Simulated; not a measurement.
# Mg3SiO (built on the sites of a database entry of Ca3SnO): phonon inputs changed

Which inputs matter for the phonons of Mg3SiO (built on the sites of a database entry of Ca3SnO), and which break the run?

Method: DFT PBE, scalar-relativistic, plane waves, norm-conserving pseudopotentials.

Most raw output is cut from this account.

The structure was built from a prototype and need not be the compound's stable phase.

**1. The starting structure**

Symmetry: Pm-3m, No. 221, cubic system. Conventional cell: a = 4.222 Å, b = 4.222 Å, c = 4.222 Å, α = 90.00°, β = 90.00°, γ = 90.00°. Nearest to Mg lie 2 O at 2.11 Å and 8 Mg at 2.99 Å and 4 Si at 2.99 Å. Si has 12 Mg at 2.99 Å nearest. O has 6 Mg at 2.11 Å nearest. Farther neighbours and most contacts between anions are not listed.

**2. Zone-centre response**

The cell comes from relaxations at this level that are not shown. The zone centre comes first: it holds the modes that light can see, as far as symmetry allows. No field response is asked, since the mesh shows no gap.

input.yaml reads:

```yaml
crystal:
  lattice:
    - [4.2216622333, 0.0, 0.0]
    - [0.0, 4.2216622333, 0.0]
    - [0.0, 0.0, 4.2216622333]
  atoms:
    - { symbol: Mg, position: [0.0, 0.5, 0.5] }
    - { symbol: Mg, position: [0.5, 0.0, 0.5] }
    - { symbol: Mg, position: [0.5, 0.5, 0.0] }
    - { symbol: Si, position: [0.0, 0.0, 0.0] }
    - { symbol: O, position: [0.5, 0.5, 0.5] }
kpoints:
  mp_grid: { grid: [8, 8, 8] }
hamiltonian:
  xc: pbe
  pseudopotentials: { kind: nc }
scf:
  occupations: { method: methfessel_paxton, width: 0.2 }
output:
  eigenvalues: true
phonons:
  method: dfpt
```

The run is started by

```
> dft run input.yaml --threads 8 --pin off --max-ram 14336MiB --backend cpu --events-out ev --progress --plain --runs-dir out
```

Wall time 32 s (8 threads of AMD EPYC 9R14 (Zen 4), shared host); peak memory 2.9 GiB; 3.9 min of CPU time.

Numbers from this step:

```yaml
volume_per_atom: 15.05 Å³
gap_on_the_k_mesh: 0 eV
sum_rule_residual_before_enforcement: 0.01658 eV/Å²
point_group: m-3m
highest_optical_mode_at_the_zone_centre_no_lo_to_term: 421.8 cm⁻¹
lowest_optical_zone_centre_mode: 162.0 cm⁻¹
```

Patterns of degenerate modes are one choice out of their space. The modes at Γ (shares of kinetic energy by element, %):

| mode | frequency (cm⁻¹) | symmetry | Mg % | Si % | O % |
| --- | --- | --- | --- | --- | --- |
| 1 | 0.0 | acoustic | 62 | 24 | 14 |
| 2 | 0.0 | acoustic | 62 | 24 | 14 |
| 3 | 0.0 | acoustic | 62 | 24 | 14 |
| 4 | 162.0 | T2u | 100 | 0 | 0 |
| 5 | 162.0 | T2u | 100 | 0 | 0 |
| 6 | 162.0 | T2u | 100 | 0 | 0 |
| 7 | 189.8 | T1u | 38 | 59 | 2 |
| 8 | 189.8 | T1u | 38 | 59 | 2 |
| 9 | 189.8 | T1u | 38 | 59 | 2 |
| 10 | 297.5 | T1u | 54 | 15 | 31 |
| 11 | 297.5 | T1u | 54 | 15 | 31 |
| 12 | 297.5 | T1u | 54 | 15 | 31 |
| 13 | 421.8 | T1u | 46 | 1 | 53 |
| 14 | 421.8 | T1u | 46 | 1 | 53 |
| 15 | 421.8 | T1u | 46 | 1 | 53 |

Displacements in mode 6 (162.0 cm⁻¹), the largest set to 1:
```
Mg1  0.00 -0.26  1.00
Mg2  0.56  0.00 -1.00
Mg3 -0.56  0.26  0.00
Si4  0.00  0.00  0.00
O5   0.00  0.00  0.00
```

Displacements in mode 7 (189.8 cm⁻¹), the largest set to 1:
```
Mg1 -0.13  0.09  0.02
Mg2 -0.60  0.02  0.02
Mg3 -0.60  0.09  0.00
Si4  1.00 -0.15 -0.03
O5   0.27 -0.04 -0.01
```

Before it was imposed, the acoustic sum rule was missed by 0.017 eV/Å². Small misses are needed for a sound result but don't prove that mesh and cutoff are converged. The lowest optical mode is real, 162 cm⁻¹.

**3. Phonons on a q mesh**

Stability and thermal properties need the whole zone. Linear response on a 4×4×4 q mesh gives force constants as far as a supercell of that size would.

Edit input.yaml of step 2 so:

```diff
@@ -22 +22,8 @@
   method: dfpt
+  qmesh: [4, 4, 4]
+  temperatures: { t_max: 1000, t_step: 50 }
+  qpath:
+    path:
+      - [[0.0, 0.0, 0.0], [0.0, 0.5, 0.0], [0.5, 0.5, 0.0], [0.0, 0.0, 0.0], [0.5, 0.5, 0.5], [0.0, 0.5, 0.0]]
+      - [[0.5, 0.5, 0.5], [0.5, 0.5, 0.0]]
+    npoints: 10
```

The job ended after 12 min (8 threads; peak memory 7.5 GiB; 1.5 h of CPU time).

This step gave:

```yaml
sum_rule_residual_before_enforcement: 0.01650 eV/Å²
lowest_frequency_on_the_path: -58.90 cm⁻¹
highest_frequency_on_the_path_or_at_a_solved_wavevector: 471 cm⁻¹
lowest_mode_on_the_q_mesh_acoustic_modes_at_gamma_apart: -58.9 cm⁻¹
```

Frequencies (cm⁻¹) solved at each irreducible wavevector; negative means imaginary. Frequencies by wavevector, by row:

| q in reciprocal lattice units | star | mode 1 | mode 2 | mode 3 | mode 4 | mode 13 | mode 14 | mode 15 |
| --- | --- | --- | --- | --- | --- | --- | --- | --- |
| 0 0 0 | 1 | 0 | 0 | 0 | 162 | 421.8 | 421.8 | 421.8 |
| 0 0 0.25 | 6 | 86.9 | 86.9 | 140.2 | 167.8 | 420.8 | 420.8 | 445.3 |
| 0 0 -0.5 | 3 | 126.3 | 126.3 | 171.2 | 171.2 | 420.6 | 420.6 | 457.3 |
| 0 0.25 0.25 | 12 | 89.5 | 112.6 | 141.4 | 165.6 | 394.9 | 417.2 | 446.1 |
| 0 0.25 -0.5 | 12 | 81.8 | 147.1 | 148.8 | 158 | 412.3 | 414.5 | 423.1 |
| 0 -0.5 -0.5 | 3 | -58.9 | 70.1 | 171.3 | 171.3 | 368.6 | 409.7 | 441.3 |
| 0.25 0.25 0.25 | 8 | 94.2 | 94.2 | 108.9 | 195.3 | 396.1 | 396.1 | 450.1 |
| 0.25 0.25 -0.5 | 12 | 77.1 | 92.8 | 103.3 | 176.4 | 383.5 | 399.5 | 455.2 |
| 0.25 -0.5 -0.5 | 6 | -54.5 | 87.9 | 87.9 | 186 | 372.8 | 372.8 | 470.6 |
| -0.5 -0.5 -0.5 | 1 | -52.4 | -52.4 | -52.4 | 219.7 | 380.3 | 380.3 | 460.5 |

Symmetry leaves 10 wavevectors to solve. The lowest mode among them, the acoustic zeros apart, lies at q = (0, -0.5, -0.5) and is imaginary, 58.9i cm⁻¹, so the energy falls along it.

**4. Test: finite displacements in a 3×3×3 supercell**

The change under test: finite displacements in a 3×3×3 supercell. Against the base run the input also has a cap on SCF iterations.

Edit input.yaml of step 3 so:

```diff
@@ -18,2 +18,3 @@
   occupations: { method: methfessel_paxton, width: 0.2 }
+  max_iter: 90
 output:
@@ -21,4 +22,4 @@
 phonons:
-  method: dfpt
-  qmesh: [4, 4, 4]
+  method: fd
+  supercell: [3, 3, 3]
   temperatures: { t_max: 1000, t_step: 50 }
```

It took 0.03 s on 8 threads; peak memory 0.041 GiB.

The program refused the input before any cycle.

The program's message: “Error: 3 input errors — fix all and re-run
  1. invalid value for `phonons.supercell`: axis 0: the count 3 must divide kpoints.mp_grid.grid dimension 8 — the displaced supercells solve the k-mesh fold …”

The fault put into the input: a supercell that doesn't divide the k mesh.

**5. Test: SCF threshold 1e-07 eV**

The change under test: SCF threshold 1e-07 eV. Left out, the threshold of a response run is 1e-10 eV or tighter, since second derivatives need a tighter ground state than energies do; the typed value is looser. Against the base run the input also has a 2×2×2 q mesh.

Edit input.yaml of step 4 so:

```diff
@@ -18,3 +18,3 @@
   occupations: { method: methfessel_paxton, width: 0.2 }
-  max_iter: 90
+  convergence: { dr2_threshold: 1.0e-07 }
 output:
@@ -22,4 +22,4 @@
 phonons:
-  method: fd
-  supercell: [3, 3, 3]
+  method: dfpt
+  qmesh: [2, 2, 2]
   temperatures: { t_max: 1000, t_step: 50 }
```

Wall time 2.8 min (8 threads); peak memory 2.6 GiB; 21 min of CPU time.

Numbers from this step:

```
sum-rule residual before enforcement                    : 0.01740 eV/Å²
highest frequency on the path or at a solved wavevector : 460.6 cm⁻¹
```

Frequencies (cm⁻¹) solved at each irreducible wavevector; negative means imaginary. Frequencies by wavevector, by row:

| q in reciprocal lattice units | star | mode 1 | mode 2 | mode 3 | mode 4 | mode 13 | mode 14 | mode 15 |
| --- | --- | --- | --- | --- | --- | --- | --- | --- |
| 0 0 0 | 1 | 0 | 0 | 0 | 162 | 421.8 | 421.8 | 421.8 |
| 0 0 -0.5 | 3 | 126.3 | 126.3 | 171.2 | 171.2 | 420.6 | 420.6 | 457.3 |
| 0 -0.5 -0.5 | 3 | -58.9 | 70.1 | 171.3 | 171.3 | 368.6 | 409.7 | 441.3 |
| -0.5 -0.5 -0.5 | 1 | -52.4 | -52.4 | -52.4 | 219.7 | 380.3 | 380.3 | 460.5 |

Patterns of degenerate modes are one choice out of their space. Modes at Γ, with each element's share of the kinetic energy:

(Unchanged from step 2.)

With SCF threshold 1e-07 eV the modes at Γ move by less than 0.1 cm⁻¹.

**6. Summary of results**

```
highest optical mode at the zone centre (no LO-TO term), base                   : 422 cm⁻¹
lowest optical zone-centre mode, base                                           : 162 cm⁻¹
highest optical mode at the zone centre (no LO-TO term), SCF threshold 1e-07 eV : 422 cm⁻¹
lowest optical zone-centre mode, SCF threshold 1e-07 eV                         : 162 cm⁻¹
```

With finite displacements in a 3×3×3 supercell the run was refused at the start: a supercell that doesn't divide the k mesh. With SCF threshold 1e-07 eV the modes at Γ move by less than 0.1 cm⁻¹. The base run itself has imaginary modes: it ran to its end, but the structure is not a minimum. With no gap, or one that is small against the smearing, the frequencies hang on the k mesh and the smearing, most of all near Kohn anomalies. The starting cell was built on a prototype and not taken from a measurement, so the phase need not exist. These are harmonic frequencies at zero temperature: anharmonic shifts, linewidths and thermal expansion are left out.

[Logs are printed without paths, hosts, clocks, repeated set-up lines and the standing remarks that a program may print on its own settings, such as how far it seeks lower states.]

[Hosts, paths, dates, database ids (printed as entryN), source tags and the programs' standing remarks are cut or masked in the printed files.]
